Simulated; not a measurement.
# Lattice dynamics of MgAs2 (built on the sites of a database entry of SrN2), part 2 of 2

Task: relax MgAs2 (built on the sites of a database entry of SrN2), then find its harmonic phonons.

DFT PBE+D3(BJ), scalar-relativistic, plane waves, PAW.

So far. Step 4 (Relaxing to small forces for the phonons): The largest force component left is 0.34 meV/Å and the pressure is 0.000 GPa, within the tolerances set. The cell now holds 18.84 Å³/atom. Step 5 (Zone-centre response): Before it was imposed, the acoustic sum rule was missed by 1.8e-5 eV/Å². Small misses are needed for a sound result but don't prove that mesh and cutoff are converged. The lowest optical mode is real, 90.2 cm⁻¹. The relaxed cell has a = 3.625, c = 8.603 Å (conventional setting).

The structure was built from a prototype and need not be the compound's stable phase.

### Step 6. Phonons on a q mesh

Stability and thermal properties need the whole zone. Linear response on a 4×4×4 q mesh gives force constants as far as a supercell of that size would.

Input file input.yaml:

```yaml
crystal:
  lattice:
    - [-1.8124776068, 1.8124776068, 4.3016932917]
    - [1.8124776068, -1.8124776068, 4.3016932917]
    - [1.8124776068, 1.8124776068, -4.3016932917]
  atoms:
    - { symbol: Mg, position: [0.0, 0.0, 0.0] }
    - { symbol: As, position: [0.3539007466, 0.3539007466, 0.0] }
    - { symbol: As, position: [0.6460992534, 0.6460992534, 0.0] }
kpoints:
  mp_grid: { grid: [16, 16, 16] }
hamiltonian:
  xc: pbe
  dispersion: d3bj
scf:
  occupations: { method: methfessel_paxton, width: 0.2 }
output:
  eigenvalues: true
phonons:
  method: dfpt
  qmesh: [4, 4, 4]
  temperatures: { t_max: 1000, t_step: 50 }
  qpath:
    path:
      - [[0.0, 0.0, 0.0], [0.0, 0.0, 0.5], [0.25, 0.25, 0.25], [0.0, 0.5, 0.0], [0.0, 0.0, 0.0], [0.5, 0.5, -0.5], [0.29438195, 0.70561805, -0.29438195]]
      - [[-0.29438195, 0.29438195, 0.29438195], [0.0, 0.0, 0.0]]
      - [[0.0, 0.0, 0.5], [-0.08876391, 0.08876391, 0.5]]
      - [[0.5, 0.5, -0.08876391], [0.5, 0.5, -0.5]]
    npoints: 10
```

On the command line:

```console
$ dft run input.yaml --threads 8 --pin off --max-ram 14336MiB --backend cpu --events-out ev --progress --plain --runs-dir out
```

Numbers of over 12 decimals in the logs are rounded to 6 here.

Log:

```text
Warning: phonons: the dynamical matrix that this run interpolates holds no multipole term above the dipole-dipole one, and a site of this crystal is no centre of inversion, so its interpolated transverse optical and acoustic branches and sound speeds can stay off near Gamma, and the density of states and the thermodynamics with them. What a run solves at a wave vector of phonons.qpoints, Gamma apart, where the deck admits one, is free of this, and under fd what a larger phonons.supercell samples
[...]
Crystal: 3 atoms, lattice volume = 56.526 Å³
Basis set: ecut = 420 eV, 1075 PW (Γ), exchange–correlation on 72×72×72 points (8 copies of the dense FFT grid, shifted against one another)
Bands: 24, of which v1, the nominal top of the filled ones, is band 20 counted from 1 (19 counted from 0)
Symmetry: 16 space group operations
k-points: 349 of 4096
[...]
SCF iter   1: F=—  HF=-11637.426722 eV  |F-HF|=—  |Δ(HF+E_count)|=         —  Δρ=1.96e-3  dr2=2.36e-3  ethr=1.77e-3  ⟨swp⟩=5.1  Hψ=33516  notcnv=0
[...]
SCF iter  10: F=-11637.426071 eV  HF=-11637.426071 eV  |F-HF|=1.82e-12  |Δ(HF+E_count)|=  7.28e-12  S|Δr|=    0.00e0  Δρ=7.42e-8  dr2=3.13e-12  ethr=1.00e-12  ⟨swp⟩=5.8  Hψ=39716  notcnv=0
SCF 1 converged in 10 iterations: F = -11637.426071 eV  dr2 = 3.13e-12
[...]
SCF iter   3: F=-11637.426071 eV  HF=-11637.426071 eV  |F-HF|=9.09e-12  |Δ(HF+E_count)|=  1.82e-12  S|Δr|=    0.00e0  Δρ=1.32e-7  dr2=3.55e-12  ethr=1.00e-12  ⟨swp⟩=2.0  Hψ=16673  notcnv=0
SCF 2 converged in 3 iterations: F = -11637.426071 eV  dr2 = 3.55e-12
phonons: the bands overlap, so this run is a metal and interpolates without the dipole-dipole term. If the crystal is really an insulator or semiconductor, its LO-TO splitting is missing
NSCF: frozen V_eff on 349 k-points
[...]
DFPT response loops at q = (0, 0, 0) (fractional): preconditioner auto → Kerker (q_TF=auto, 2.575 Å⁻¹) (partly filled bands, converged f_vac=0.000); β = 1.00, the filter's whole step (`scf.mixing.beta` (0.50) is not read by the response loops under this deck's `scf.mixing.preconditioner`; to damp them name `kerker` or `kerker_dos`, under which they read `scf.mixing.beta`, and type it under 1.00, their step now; both keys bind the ground state too); Broyden in place of MSR1
[...]
phonons.qmesh, q = [0.0000, 0.2500, 0.2500]: its response loops start from zero, take more passes and end by a threshold: the memory limit or budget leaves too little room for the subspace of the ground state's own states beside the solves, or none could be made (phonons.method)
[...]
SCF converged after 10 iterations
[...]
Free energy (F): -11637.426071 eV
[...]
Internal energy: -11637.425892 eV  (E = F + TS)
E sigma→0 (E₀):  -11637.426026 eV
Entropy (-TS):   -0.000179 eV (-0.060 meV/atom)
Fermi energy:    10.625405 eV
[...]
--- Band table (eV; the first three rows and the last of 349) ---
  k-point 0: bands = [... 16 lower, 5.6854, 10.0794, 10.0794, 10.4882, 10.4882, 11.1309, 13.0788, 15.1715]
  k-point 1: bands = [... 16 lower, 5.7194, 9.5895, 9.8489, 10.0385, 10.2320, 11.8351, 13.6678, 15.5573]
  k-point 2: bands = [... 16 lower, 5.8002, 9.0350, 9.2580, 9.2982, 9.6484, 13.0068, 14.7824, 16.5135]
  k-point 348: bands = [... 16 lower, 8.4867, 8.4867, 8.6179, 13.1804, 13.6591, 13.6844, 13.6844, 13.6991]
--- Phonons (Γ-DFPT): 4 representative perturbations + reference (Σ response iterations 12) ---
  ASR residual: 1.981e-5 → 0.000e0 eV/Å²; symmetrization residual: 6.315e-7 eV/Å²
[...]
ASR residual per site (eV/Å²): 1.63e-5 1.98e-5 1.98e-5
  Γ frequencies (cm⁻¹): 0.00 0.00 0.00 90.24 90.24 150.28 175.32 221.85 221.85
--- Phonons (arbitrary-q DFPT): 13 irreducible q on the 4×4×4 mesh ---
  q = [0.0000, 0.0000, 0.0000] (star 1, of the zone-centre solve; hermiticity 3.34e-7, symmetrization 5.81e-13): -0.00 0.00 0.00 90.24 90.24 150.28 175.32 221.85 221.85
  q = [0.0000, 0.0000, 0.2500] (star 4, 4 solved perturbations in 6672 linear systems a pass and spin channel, the states on 2176 of 4096 k-point pairs; hermiticity 2.31e-7, symmetrization 2.74e-12): -20.68 39.66 42.98 66.22 98.31 156.30 184.88 229.94 231.63
[...]
q = [0.0000, 0.2500, 0.0000] (star 8, 6 solved perturbations on 2176 of 4096 k-point pairs; hermiticity 6.65e-7, symmetrization 1.07e-12): 28.76 52.87 54.87 77.49 83.53 147.99 184.82 207.82 229.79
[...]
sum rule: each row above includes the acoustic sum rule's correction from the zone centre's row sums; it moved no ω² by more than (0.43 cm⁻¹)²
  mesh force constants: q→R imaginary residual 1.83e-18; ASR residual 1.981e-5 → 0.000e0 eV/Å²; symmetrization residual 8.882e-16 eV/Å²
  interpolated dispersion: 94 rows × 9 modes
  density of states and harmonic sums: on the 20×20×24 q-mesh, interpolated from the force constants of a 4×4×4 supercell (no non-analytic term)
  largest difference from the sums on the solved wave vectors: F 8.22e-2 eV, S 1.03e-4 and C_V 2.11e-5 eV/K
  zero-point energy: 0.066042 eV/cell   skipped modes (ω ≤ 0): 1293, of them read as no rigid motion or as one in doubt: 1290 (5.515e-1 modes/cell left out, lowest -66.31 cm⁻¹)   left out of the sums: 6.13e-2 of the cell's modes: C_V's classical limit lies that fraction below 3 k_B per atom; for a crystal, a wire or a layer, F and S can be off by more, and a phonons.interpolated_qmesh denser along its periods is the remedy for the sampling
```

Elapsed: 33 min, on 8 threads of AMD EPYC 9R14 (Zen 4), shared host; peak memory 10 GiB; 4.1 h of CPU time.

Numbers from this step:

- sum-rule residual before enforcement: 1.98e-5 eV/Å²
- lowest frequency on the path: -66.31 cm⁻¹
- highest frequency on the path or at a solved wavevector: 252.2 cm⁻¹
- lowest mode on the q mesh (acoustic modes at Γ apart): -66.31 cm⁻¹

Frequencies (cm⁻¹) solved at each irreducible wavevector; negative means imaginary. Frequencies by wavevector, by row:

```
q in reciprocal lattice units  star  mode 1  mode 2  mode 3  mode 4  mode 5  mode 6  mode 7  mode 8  mode 9
                        0 0 0     1       0       0       0    90.2    90.2   150.3   175.3   221.8   221.8
                     0 0 0.25     4   -20.7    39.7      43    66.2    98.3   156.3   184.9   229.9   231.6
                     0 0 -0.5     2   -66.3    39.9    48.3    89.1    92.9   172.8   179.9   235.4   240.7
                     0 0.25 0     8    28.8    52.9    54.9    77.5    83.5     148   184.8   207.8   229.8
                  0 0.25 0.25    16    -9.9    51.3    60.9    72.7    86.3   157.9   183.8   220.1   242.1
                     0 -0.5 0     4    48.6    52.5    72.8      74   107.6   122.9   192.2   197.4     243
                  0 -0.5 0.25     8   -41.2    47.4    59.6    81.5    93.1   136.3   182.1   226.9   231.2
               0.25 0.25 0.25     2    33.2    33.2    37.5    89.2    89.2     139   189.8   237.9   237.9
              0.25 0.25 -0.25     2   -15.7    16.7    16.7    79.5    79.5   140.8   194.6   220.8   220.8
               0.25 -0.5 -0.5     8   -16.3    40.6    46.9      76    77.8   144.7     185   210.9   245.3
              0.25 -0.25 0.25     4   -17.4    36.9    67.5      74   105.1   134.1   192.8   197.2   245.3
              0.25 -0.25 -0.5     4     -29    57.6    62.2      86    86.7   148.4   184.4   230.1   231.2
               -0.5 -0.5 -0.5     1    21.5    21.5    63.5    82.2    82.2   172.4   189.1   218.6   218.6
```

Interpolated from a 4×4×4 q mesh. The phonon branches at the labelled points (cm⁻¹):

```
     point  branch 1  branch 2  branch 3  branch 4  branch 5  branch 6  branch 7  branch 8  branch 9
         Γ         0         0         0        90        90       150       175       222       222
   halfway       -21        40        43        66        98       156       185       230       232
         X       -66        40        48        89        93       173       180       235       241
   halfway       -42        36        42        89        91       155       187       236       240
         P        33        33        38        89        89       139       190       238       238
   halfway        30        46        54        79        89       150       183       220       241
         N        49        53        73        74       108       123       192       197       243
   halfway        29        53        55        78        84       148       185       208       230
         Γ         0         0         0        90        90       150       175       222       222
   halfway       -16        17        17        79        79       141       195       221       221
         M        22        22        64        82        82       172       189       219       219
   halfway        33        35        56        60        78       155       185       213       244
         S       -25        35        64        69        93       133       194       202       251
jump to S0       -25        35        64        69        93       133       194       202       251
   halfway         6        54        65        75        95       157       186       203       228
         Γ         0         0         0        90        90       150       175       222       222
 jump to X       -66        40        48        89        93       173       180       235       241
   halfway       -64        47        50        88        93       173       179       235       239
         R       -58        55        61        85        92       174       176       234       235
jump to G′       -58        55        61        85        92       174       176       234       235
   halfway       -15        53        57        76        84       148       185       229       233
         M        22        22        64        82        82       172       189       219       219
```

The phonon branches as a text plot (rows in cm⁻¹; labels by their first letter):

```
    246 |      * ****  *******              *****      *
    232 |  **************     ***         **     ***   *********
    219 |****            *       ************       ***       ***
    206 |                 *   ***            ***   *
    192 |           ***   ******     *****   ******
    179 |***********   ***      *****     ***      **************
    166 |     **   *                    ** *             **   *
    153 |*****      *  **       ****   *    *     *****    ***
    139 |            **  **   **    ***      ** **
    126 |                  ***                 *
    113 |                  ***                  **
    100 |   **           **   *                *  **
     86 |***  *  ********      *******  ****  *     *************
     73 | ***  **        *********    **  ***********    **    **
     60 | ** ** *        **   ****      *** * **   **    ********
     47 |   ********  ***********          * *   ** ** **    **
     33 |* ****    ****  *     ****    *  * * ***    *         *
     20 | *            **         *   ******          *      *  *
      7 |***                     *  **       *   ******
     -7 |   *                     ***           *
    -20 |    **                      **       **
    -33 |      *    *                                      **
    -46 |       *                                        **
    -60 |        ***                                   **
         Γ        X  P      N      Γ     M    S|S     Γ|R|G     M
```

Tetrahedra on a 20×20×24 mesh, mean over bins of 5 cm-1. Interpolated from a 4×4×4 q mesh. The phonon density of states by wavenumber; read off at these points:

```csv
wavenumber (cm⁻¹),phonon density of states (1/cm⁻¹/cell)
-68,3.0e-5
-58,0.00157
-48,0.00293
-32,0.0165
-22,0.0145
-12,0.00869
-2,0.00744
8,0.0104
22,0.0184
32,0.0211
42,0.0699
52,0.0523
62,0.0496
78,0.0902
88,0.0590
98,0.0265
108,0.00601
122,5.2e-4
132,0.0169
142,0.0349
152,0.0333
162,0.0120
178,0.00898
182,0.101
188,0.0682
198,0.00924
208,0.0225
218,0.0404
232,0.0464
238,0.0756
242,0.0562
252,0.0022
```

The partial phonon density of states has structure finer than the step of the table below, so its rows give means over 10 cm⁻¹, whole bins alone (the curve runs from -75.5 to 270 cm⁻¹). Peaks (cm⁻¹: height): As -32.1: 0.0162, 46.1: 0.0612, 76.5: 0.0836, 145.9: 0.0258, 185.0: 0.0221, 239.2: 0.0158; Mg 185.0: 0.0711, 239.2: 0.0555.

Phonopy on the run's constants, 17x17x21 mesh, Gaussian sigma 2.5 cm-1. Interpolated from a 4×4×4 q mesh. Partial phonon density of states against wavenumber; means over each step; values in 1/cm⁻¹/cell:

```
wavenumber (cm⁻¹)       As       Mg
              -70   1.1e-4   1.4e-5
              -60  0.00116   1.3e-4
              -50  0.00283   2.7e-4
              -40   0.0102   7.8e-4
              -30   0.0153  0.00117
              -20   0.0124  0.00104
              -10  0.00710   6.1e-4
                0  0.00349   3.4e-4
               10   0.0104  0.00107
               20   0.0152  0.00154
               30   0.0203  0.00210
               40   0.0469  0.00600
               50   0.0541  0.00713
               60   0.0500  0.00511
               70   0.0708  0.00347
               80   0.0730  0.00227
               90   0.0456  0.00164
              100   0.0217   8.1e-4
              110  0.00397   8.3e-5
              120   6.6e-4   1.9e-4
              130  0.00959  0.00271
              140   0.0230  0.00722
              150   0.0244  0.00773
              160   0.0124  0.00399
              170  0.00512  0.00291
              180   0.0124   0.0382
              190   0.0117   0.0368
              200   9.8e-4   0.0144
              210  0.00267   0.0232
              220  0.00640   0.0339
              230  0.00908   0.0371
              240   0.0136   0.0466
              250  0.00345  0.00923
              260   4.2e-5   9.9e-5
```

Symmetry leaves 13 wavevectors to solve. The lowest mode among them, the acoustic zeros apart, lies at q = (0, 0, -0.5) and is imaginary, 66.3i cm⁻¹, so the energy falls along it.

### Step 7. Another isotope

An isotope changes the mass and not the force constants, so no new electronic calculation is needed; the shifts show which modes move this element.

The same force constants with the mass of Mg changed from 24.305 to 25.983 u (phonopy, no LO-TO term). Both lists are sorted by frequency; levels can cross, so a row need not hold one and the same mode. Modes under 3 cm⁻¹ are left out. Isotope shifts, by row:

| q | rank | natural mass (cm⁻¹) | changed mass (cm⁻¹) |
| --- | --- | --- | --- |
| 0 0 0 | 4 | 90.24 | 90.24 |
| 0 0 0 | 5 | 90.24 | 90.24 |
| 0 0 0 | 6 | 150.3 | 150.3 |
| 0 0 0 | 7 | 175.3 | 170.4 |
| 0 0 0 | 8 | 221.8 | 215.6 |
| 0 0 0 | 9 | 221.8 | 215.6 |
| 0 0 0.25 | 1 | -20.68 | -20.55 |
| 0 0 0.25 | 2 | 39.66 | 39.65 |
| 0 0 0.25 | 3 | 42.98 | 42.77 |
| 0 0 0.25 | 4 | 66.22 | 66.22 |
| 0 0 0.25 | 5 | 98.31 | 98.16 |
| 0 0 0.25 | 6 | 156.3 | 154.7 |
| 0 0 0.25 | 7 | 184.9 | 179.9 |
| 0 0 0.25 | 8 | 229.9 | 225.1 |
| 0 0 0.25 | 9 | 231.6 | 225.1 |
| 0 0 -0.5 | 1 | -66.31 | -66.08 |
| 0 0 -0.5 | 2 | 39.87 | 39.66 |
| 0 0 -0.5 | 3 | 48.34 | 48.12 |
| 0 0 -0.5 | 4 | 89.09 | 89.09 |
| 0 0 -0.5 | 5 | 92.91 | 92.91 |
| 0 0 -0.5 | 6 | 172.8 | 167.7 |
| 0 0 -0.5 | 7 | 179.9 | 179.9 |
| 0 0 -0.5 | 8 | 235.4 | 228.8 |
| 0 0 -0.5 | 9 | 240.7 | 234 |
| 0 0.25 0 | 1 | 28.76 | 28.69 |
| 0 0.25 0 | 2 | 52.87 | 52.69 |
| 0 0.25 0 | 3 | 54.87 | 54.73 |
| 0 0.25 0 | 4 | 77.49 | 77.49 |
| 0 0.25 0 | 5 | 83.53 | 83.26 |
| 0 0.25 0 | 6 | 148 | 147.2 |
| 0 0.25 0 | 7 | 184.8 | 180 |
| 0 0.25 0 | 8 | 207.8 | 201.5 |
| 0 0.25 0 | 9 | 229.8 | 224 |

A mode of this element alone would shift by -3.28 %. The highest zone-centre frequency without the field goes from 221.8 to 215.6 cm⁻¹ (-2.8 %). The product of the frequency ratios over all optical modes at Γ is 0.918; the product rule, (m/m′)^(3k/2) (M′/M)^(3/2) with k = 1 such atoms and M the mass of the cell, gives 0.918.

### Step 8. Summary of results

- space group after relaxation (within 0.01 Å): I4/mmm
- volume per atom: 18.8 Å³
- electronic character: no gap on this mesh
- highest optical mode at the zone centre (no LO-TO term): 222 cm⁻¹
- lowest optical zone-centre mode: 90.2 cm⁻¹
- lowest mode on the q mesh (acoustic modes at Γ apart): -66.3 cm⁻¹
- highest frequency on the path or at a solved wavevector: 252 cm⁻¹
- imaginary modes on the 4×4×4 q mesh: yes

Modes are clearly imaginary (beyond 10i cm⁻¹) at 7 of the 13 irreducible wavevectors, most at q = (0, 0, -0.5) (66.3i cm⁻¹), so this structure is not a minimum of the energy. The optical modes at Γ span 90 to 222 cm⁻¹. The highest mode in this list at Γ, 221.8 cm⁻¹, is mostly motion of Mg (86 % of the kinetic energy). With no gap, or one that is small against the smearing, the frequencies hang on the k mesh and the smearing, most of all near Kohn anomalies. In the phonons the program treats the change of the C6 weights of the dispersion term with coordination only in part. The starting cell was built on a prototype and not taken from a measurement, so the phase need not exist. These are harmonic frequencies at zero temperature: anharmonic shifts, linewidths and thermal expansion are left out.

[Logs are printed without paths, hosts, clocks, repeated set-up lines and the standing remarks that a program may print on its own settings, such as how far it seeks lower states.]

[Hosts, paths, dates, database ids (printed as entryN), source tags and the programs' standing remarks are cut or masked in the printed files.]
